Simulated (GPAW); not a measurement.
# Screening of a field by honeycomb AsSb monolayer

How does honeycomb AsSb monolayer screen a perpendicular field?

Calculated with GPAW 26.7.0; GPAW, PAW setups; layer in a repeated cell with vacuum, relaxation of atoms and in-plane cell, in the first sound run; inputs show where later runs differ.

## 1. The structure

The cell holds 2 atoms: 1 Sb and 1 As. Its edges and angles: a = 3.860 Å, b = 3.860 Å, c = 19.520 Å, α = 90.0°, β = 90.0°, γ = 120.0°. Vacuum lies along c.

## 2. Relaxation

The atoms are relaxed first, since the surface dipole, and with it the work function, follows the positions of the outer layers.

run.py reads:

```python
import json
import numpy as np
from ase import Atoms
from ase.filters import FrechetCellFilter
from ase.optimize import BFGS
from gpaw import GPAW, PW

slab = Atoms(
    ['Sb', 'As'],
    positions=[
        [1.93000, 1.11429, 9.00000],
        [-0.00000, 2.22857, 10.52000]],
    cell=[[3.86, 0.0, 0.0], [-1.93, 3.34286, 0.0], [0.0, 0.0, 19.52]],
    pbc=[True, True, True])

slab.calc = GPAW(mode=PW(600), xc='PBE', kpts={'size': (9, 9, 1), 'gamma': True},
                 occupations={'name': 'fermi-dirac', 'width': 0.05}, nbands='160%',
                 convergence={'density': 1e-05}, maxiter=200,
                 symmetry={'tolerance': 1e-3}, txt='slab.txt')
result = {}
# The in-plane cell is free; stress needs a cell that repeats along all three vectors
path = []
opt = BFGS(FrechetCellFilter(slab, mask=[1, 1, 0, 0, 0, 1]), maxstep=0.2)
opt.attach(lambda: path.append((slab.get_potential_energy(), slab.positions.tolist(), slab.get_forces().tolist())))
result['relaxed'] = bool(opt.run(fmax=0.02, steps=45))
result['path'] = path
result['cell'] = slab.cell.tolist()
print('in-plane lattice', slab.cell.cellpar().round(4)[[0, 1, 5]])
energy = slab.get_potential_energy()
fermi = slab.calc.get_fermi_level()
v = slab.calc.get_electrostatic_potential().mean((0, 1)) - fermi
n = slab.calc.get_pseudo_density().mean((0, 1))
L = slab.cell[2, 2]
z = np.arange(len(v)) * L / len(v)
low, high = slab.positions[:, 2].min(), slab.positions[:, 2].max()
below, above = np.interp([low - 6.8, high + 6.8], z, v)
slopes = [np.interp(x, z, np.gradient(v, z)) for x in (low - 6.8, high + 6.8)]
eps = np.array([[slab.calc.get_eigenvalues(k, s) for k in range(len(slab.calc.get_ibz_k_points()))]
                for s in range(slab.calc.get_number_of_spins())]) - fermi
top, bottom = eps[eps < 0].max(), eps[eps > 0].min()
dipole = slab.get_dipole_moment()[2]
print(f'energy {energy:.4f} eV, Fermi level {fermi:.4f} eV, dipole {dipole:.5f} e A')
print(f'potential 6.8 A off the faces, from the Fermi level: lower {below:.4f} eV, upper {above:.4f} eV')
print(f'slope of the potential there: lower {slopes[0]:.5f}, upper {slopes[1]:.5f} eV/A')
print(f'nearest levels on the mesh: {top:.4f} and {bottom:.4f} eV')
print('magnetic moment', round(slab.get_magnetic_moment(), 3))
result.update(energy=energy, fermi=fermi, dipole=dipole, below=below, above=above, slopes=slopes, edges=[top, bottom],
              z=z.tolist(), v=v.tolist(), n=n.tolist(), positions=slab.positions.tolist(),
              forces=slab.get_forces(apply_constraint=False).tolist(), moments=slab.get_magnetic_moments().tolist())
json.dump(result, open('result.json', 'w'))
```

Started as:

```console
$ OMP_NUM_THREADS=1 OPENBLAS_NUM_THREADS=1 python run.py
```

What it wrote:

```text
Step          Energy          fmax
BFGS:    0       -8.988542        0.092853
BFGS:    1       -8.988758        0.062183
BFGS:    2       -8.988927        0.011070
in-plane lattice [  3.8583   3.8583 120.    ]
energy -8.9889 eV, Fermi level -2.1342 eV, dipole -0.03075 e A
potential 6.8 A off the faces, from the Fermi level: lower 4.3897 eV, upper 4.4869 eV
slope of the potential there: lower -0.02208, upper -0.02207 eV/A
nearest levels on the mesh: -0.7171 and 0.7723 eV
magnetic moment 0.0
```

Wall time 61 s (1 thread of Arm Neoverse V2, shared host); peak memory 0.32 GiB.

This step gave:

* dipole along the normal: -0.03075 e·Å
* levels nearest the Fermi level on the mesh: -0.7171, 0.7723 eV from the Fermi level

Electrostatic potential energy of an electron (without an applied field's), less the Fermi level, planar mean against z:

```
z (Å)  electrostatic potential energy of an electron (without an applied field's), less the Fermi level, planar mean (eV)
  0.0                                                                                                                4.44
  0.5                                                                                                                4.43
  1.0                                                                                                                4.42
  1.5                                                                                                                4.41
  2.0                                                                                                                4.39
  2.5                                                                                                                4.38
  3.0                                                                                                                4.37
  3.5                                                                                                                4.36
  4.0                                                                                                                4.35
  4.5                                                                                                                4.34
  5.0                                                                                                                4.33
  5.5                                                                                                                4.31
  6.0                                                                                                                4.29
  6.5                                                                                                                4.22
  7.0                                                                                                                4.01
  7.5                                                                                                                3.29
  8.0                                                                                                               0.728
  8.5                                                                                                               -7.18
  9.0                                                                                                               -16.3
  9.5                                                                                                               -8.99
 10.0                                                                                                               -6.69
 10.5                                                                                                               -12.0
 11.0                                                                                                               -4.04
 11.5                                                                                                                2.21
 12.0                                                                                                                3.99
 12.5                                                                                                                4.44
 13.0                                                                                                                4.54
 13.5                                                                                                                4.56
 14.0                                                                                                                4.56
 14.5                                                                                                                4.55
 15.0                                                                                                                4.54
 15.5                                                                                                                4.53
 16.0                                                                                                                4.52
 16.5                                                                                                                4.50
 17.0                                                                                                                4.49
 17.5                                                                                                                4.48
 18.0                                                                                                                4.47
 18.5                                                                                                                4.46
 19.0                                                                                                                4.45
```

Pseudo valence density, planar mean against z:

```csv
z (Å),"pseudo valence density, planar mean (e/Å³)"
5.0,5.8e-5
5.5,2.1e-4
6.0,7.6e-4
6.5,0.00278
7.0,0.0102
7.5,0.0361
8.0,0.118
8.5,0.405
9.0,1.19
9.5,0.508
10.0,0.325
10.5,0.154
11.0,0.221
11.5,0.0939
12.0,0.0259
12.5,0.00656
13.0,0.00167
13.5,4.3e-4
14.0,1.1e-4
```

The relaxation lowered the energy of the cell by 3.8e-4 eV (energies extrapolated to zero smearing; the optimiser's log prints free energies). The largest force left on a free atom is 0.0036 eV/Å.

## 3. Plane waves, PBE

The work function is the vacuum plateau of the electrostatic potential less the Fermi level; a dipole layer lets the two faces have plateaus of their own.

This step: GPAW, PAW setups; slab in vacuum (GPAW 26.7.0).

run.py, as its differences from that of step 2:

```diff
@@ -3,4 +3,2 @@
 from ase import Atoms
-from ase.filters import FrechetCellFilter
-from ase.optimize import BFGS
 from gpaw import GPAW, PW
@@ -10,20 +8,13 @@
     positions=[
-        [1.93000, 1.11429, 9.00000],
-        [-0.00000, 2.22857, 10.52000]],
-    cell=[[3.86, 0.0, 0.0], [-1.93, 3.34286, 0.0], [0.0, 0.0, 19.52]],
-    pbc=[True, True, True])
+        [1.92917, 1.11381, 9.00000],
+        [-0.00000, 2.22761, 10.51210]],
+    cell=[[3.85833, -0.0, 0.0], [-1.92917, 3.34142, 0.0], [0.0, 0.0, 19.5121]],
+    pbc=[True, True, False])
 
-slab.calc = GPAW(mode=PW(600), xc='PBE', kpts={'size': (9, 9, 1), 'gamma': True},
+slab.calc = GPAW(mode=PW(400), xc='PBE', kpts={'size': (9, 9, 1), 'gamma': True},
                  occupations={'name': 'fermi-dirac', 'width': 0.05}, nbands='160%',
                  convergence={'density': 1e-05}, maxiter=200,
+                 poissonsolver={'dipolelayer': 'xy'},
                  symmetry={'tolerance': 1e-3}, txt='slab.txt')
 result = {}
-# The in-plane cell is free; stress needs a cell that repeats along all three vectors
-path = []
-opt = BFGS(FrechetCellFilter(slab, mask=[1, 1, 0, 0, 0, 1]), maxstep=0.2)
-opt.attach(lambda: path.append((slab.get_potential_energy(), slab.positions.tolist(), slab.get_forces().tolist())))
-result['relaxed'] = bool(opt.run(fmax=0.02, steps=45))
-result['path'] = path
-result['cell'] = slab.cell.tolist()
-print('in-plane lattice', slab.cell.cellpar().round(4)[[0, 1, 5]])
 energy = slab.get_potential_energy()
```

What it wrote:

```text
energy -8.8598 eV, Fermi level -2.1342 eV, dipole -0.02423 e A
potential 6.8 A off the faces, from the Fermi level: lower 4.2715 eV, upper 4.6092 eV
slope of the potential there: lower -0.00003, upper 0.00001 eV/A
nearest levels on the mesh: -0.7170 and 0.7722 eV
magnetic moment 0.0
```

It took 13 s on 1 thread; peak memory 0.19 GiB.

This step gave:

```yaml
dipole_along_the_normal: -0.02423 e·Å
levels_nearest_the_fermi_level_on_the_mesh: -0.7170, 0.7722 eV from the Fermi level
upper_work_function: 4.609 eV
lower_work_function: 4.271 eV
upper_ionisation_energy: 5.326 eV
```

The electrostatic potential energy of an electron (without an applied field's), less the Fermi level, planar mean by z:

| z (Å) | electrostatic potential energy of an electron (without an applied field's), less the Fermi level, planar mean (eV) |
| --- | --- |
| 0 | 4.44 |
| 1 | 4.27 |
| 2 | 4.27 |
| 3 | 4.27 |
| 4 | 4.27 |
| 5 | 4.27 |
| 6 | 4.25 |
| 7 | 3.99 |
| 8 | 0.682 |
| 9 | -16.3 |
| 10 | -6.74 |
| 11 | -3.99 |
| 12 | 4.00 |
| 13 | 4.57 |
| 14 | 4.61 |
| 15 | 4.61 |
| 16 | 4.61 |
| 17 | 4.61 |
| 18 | 4.61 |
| 19 | 4.61 |

Pseudo valence density, planar mean against z:

```csv
z (Å),"pseudo valence density, planar mean (e/Å³)"
0.00,0
0.65,0
1.30,0
1.95,0
2.60,0
3.25,1.5e-6
3.90,2.9e-6
4.55,2.0e-5
5.42,1.7e-4
6.07,9.1e-4
6.72,0.00492
7.37,0.0264
8.02,0.124
8.67,0.692
9.32,0.758
9.97,0.332
10.62,0.151
11.27,0.154
11.92,0.0310
12.57,0.00513
13.22,8.6e-4
13.88,1.5e-4
14.74,1.7e-5
15.39,1.2e-6
16.04,1.9e-6
16.69,0
17.34,0
17.99,0
18.64,0
19.30,0
```

The layer is gapped, so the Fermi level lies somewhere inside the gap, set by smearing and numerics, and these work functions are no property of the material; the band edges below the vacuum level are. The potential is flat to 2.8e-5 eV/Å where it is read, so the vacuum is wide enough.

## 4. Field on

A uniform field along the normal polarises the slab; the atoms stay fixed, so this is the electronic response alone.

run.py, as its differences from that of step 3:

```diff
@@ -4,2 +4,3 @@
 from gpaw import GPAW, PW
+from gpaw.external import ConstantElectricField
 
@@ -17,2 +18,3 @@
                  poissonsolver={'dipolelayer': 'xy'},
+                 external=ConstantElectricField(-0.2, [0, 0, 1]),
                  symmetry={'tolerance': 1e-3}, txt='slab.txt')
```

What it wrote:

```text
energy -8.8707 eV, Fermi level -2.1205 eV, dipole -0.08476 e A
potential 6.8 A off the faces, from the Fermi level: lower 3.8275 eV, upper 5.0172 eV
slope of the potential there: lower -0.00005, upper 0.00004 eV/A
nearest levels on the mesh: -0.7165 and 0.7717 eV
magnetic moment 0.0
```

Wall time 42 s (1 thread); peak memory 0.25 GiB.

Numbers from this step:

| Property | Result |
| --- | --- |
| dipole along the normal | -0.08476 e·Å |
| levels nearest the Fermi level on the mesh | -0.7165, 0.7717 eV from the Fermi level |
| potential below the slab, the applied field's own ramp left out | 3.827 eV from the Fermi level |
| potential above the slab, the applied field's own ramp left out | 5.017 eV from the Fermi level |

Electrostatic potential energy of an electron (without an applied field's), less the Fermi level, planar mean against z:

```csv
z (Å),"electrostatic potential energy of an electron (without an applied field's), less the Fermi level, planar mean (eV)"
0.0,4.42
0.5,3.83
1.0,3.83
1.5,3.83
2.0,3.83
2.5,3.83
3.0,3.83
3.5,3.83
4.0,3.83
4.5,3.83
5.0,3.83
5.5,3.82
6.0,3.81
6.5,3.76
7.0,3.57
7.5,2.88
8.0,0.354
8.5,-7.53
9.0,-16.5
9.5,-9.03
10.0,-6.69
10.5,-11.9
11.0,-3.74
11.5,2.56
12.0,4.37
12.5,4.84
13.0,4.97
13.5,5.00
14.0,5.01
14.5,5.02
15.0,5.02
15.5,5.02
16.0,5.02
16.5,5.02
17.0,5.02
17.5,5.02
18.0,5.02
18.5,5.02
19.0,5.02
```

The dipole is now -0.0848 e Å, against -0.024 in the run without a field.

## 5. Field on

run.py, as its differences from that of step 4:

```diff
@@ -18,3 +18,3 @@
                  poissonsolver={'dipolelayer': 'xy'},
-                 external=ConstantElectricField(-0.2, [0, 0, 1]),
+                 external=ConstantElectricField(-0.1, [0, 0, 1]),
                  symmetry={'tolerance': 1e-3}, txt='slab.txt')
```

What it wrote:

```text
energy -8.8637 eV, Fermi level -2.1266 eV, dipole -0.05442 e A
potential 6.8 A off the faces, from the Fermi level: lower 4.0484 eV, upper 4.8122 eV
slope of the potential there: lower -0.00005, upper 0.00004 eV/A
nearest levels on the mesh: -0.7169 and 0.7720 eV
magnetic moment 0.0
```

Run time: 39 s. Hardware: 1 thread; peak memory 0.25 GiB.

Numbers from this step:

| Quantity | Value |
| --- | --- |
| dipole along the normal | -0.05442 e·Å |
| levels nearest the Fermi level on the mesh | -0.7169, 0.7720 eV from the Fermi level |
| potential below the slab, the applied field's own ramp left out | 4.048 eV from the Fermi level |
| potential above the slab, the applied field's own ramp left out | 4.812 eV from the Fermi level |

The electrostatic potential energy of an electron (without an applied field's), less the Fermi level, planar mean by z:

z (Å), electrostatic potential energy of an electron (without an applied field's), less the Fermi level, planar mean (eV) and a bar from the least value:
```
        0        4.4 #############################
        1        4.0 #############################
        2        4.0 #############################
        3        4.0 #############################
        4        4.0 #############################
        5        4.0 #############################
        6        4.0 #############################
        7        3.8 #############################
        8        0.5 ########################
        9      -16.4 
       10       -6.7 ##############
       11       -3.9 ##################
       12        4.2 #############################
       13        4.8 ##############################
       14        4.8 ##############################
       15        4.8 ##############################
       16        4.8 ##############################
       17        4.8 ##############################
       18        4.8 ##############################
       19        4.8 ##############################
```

The dipole is now -0.0544 e Å, against -0.024 in the run without a field.

## 6. In a field

run.py, as its differences from that of step 5:

```diff
@@ -18,3 +18,3 @@
                  poissonsolver={'dipolelayer': 'xy'},
-                 external=ConstantElectricField(-0.1, [0, 0, 1]),
+                 external=ConstantElectricField(-0.05, [0, 0, 1]),
                  symmetry={'tolerance': 1e-3}, txt='slab.txt')
```

What it wrote:

```text
energy -8.8613 eV, Fermi level -2.1302 eV, dipole -0.03924 e A
potential 6.8 A off the faces, from the Fermi level: lower 4.1597 eV, upper 4.7105 eV
slope of the potential there: lower -0.00005, upper 0.00003 eV/A
nearest levels on the mesh: -0.7170 and 0.7720 eV
magnetic moment 0.0
```

Wall time 39 s (1 thread); peak memory 0.25 GiB.

## 7. Field on

run.py, as its differences from that of step 6:

```diff
@@ -18,3 +18,3 @@
                  poissonsolver={'dipolelayer': 'xy'},
-                 external=ConstantElectricField(-0.05, [0, 0, 1]),
+                 external=ConstantElectricField(0.05, [0, 0, 1]),
                  symmetry={'tolerance': 1e-3}, txt='slab.txt')
```

What it wrote:

```text
energy -8.8589 eV, Fermi level -2.1389 eV, dipole -0.00887 e A
potential 6.8 A off the faces, from the Fermi level: lower 4.3843 eV, upper 4.5088 eV
slope of the potential there: lower -0.00005, upper 0.00003 eV/A
nearest levels on the mesh: -0.7171 and 0.7722 eV
magnetic moment 0.0
```

Wall time 42 s (1 thread); peak memory 0.25 GiB.

Table of electrostatic potential energy of an electron (without an applied field's), less the Fermi level, planar mean by z:

```csv
z (Å),"electrostatic potential energy of an electron (without an applied field's), less the Fermi level, planar mean (eV)"
0.0,4.45
0.5,4.38
1.0,4.38
1.5,4.38
2.0,4.38
2.5,4.38
3.0,4.38
3.5,4.38
4.0,4.38
4.5,4.38
5.0,4.38
5.5,4.38
6.0,4.36
6.5,4.31
7.0,4.10
7.5,3.36
8.0,0.764
8.5,-7.23
9.0,-16.3
9.5,-8.96
10.0,-6.75
10.5,-12.1
11.0,-4.05
11.5,2.16
12.0,3.91
12.5,4.36
13.0,4.47
13.5,4.50
14.0,4.51
14.5,4.51
15.0,4.51
15.5,4.51
16.0,4.51
16.5,4.51
17.0,4.51
17.5,4.51
18.0,4.51
18.5,4.51
19.0,4.51
```

(Continued in part 2 of 2.)

[Logs are printed without paths, hosts, clocks, repeated set-up lines and the standing remarks that a program may print on its own settings, such as how far it seeks lower states.]

[Hosts, paths, dates, database ids (printed as entryN), source tags and the programs' standing remarks are cut or masked in the printed files.]
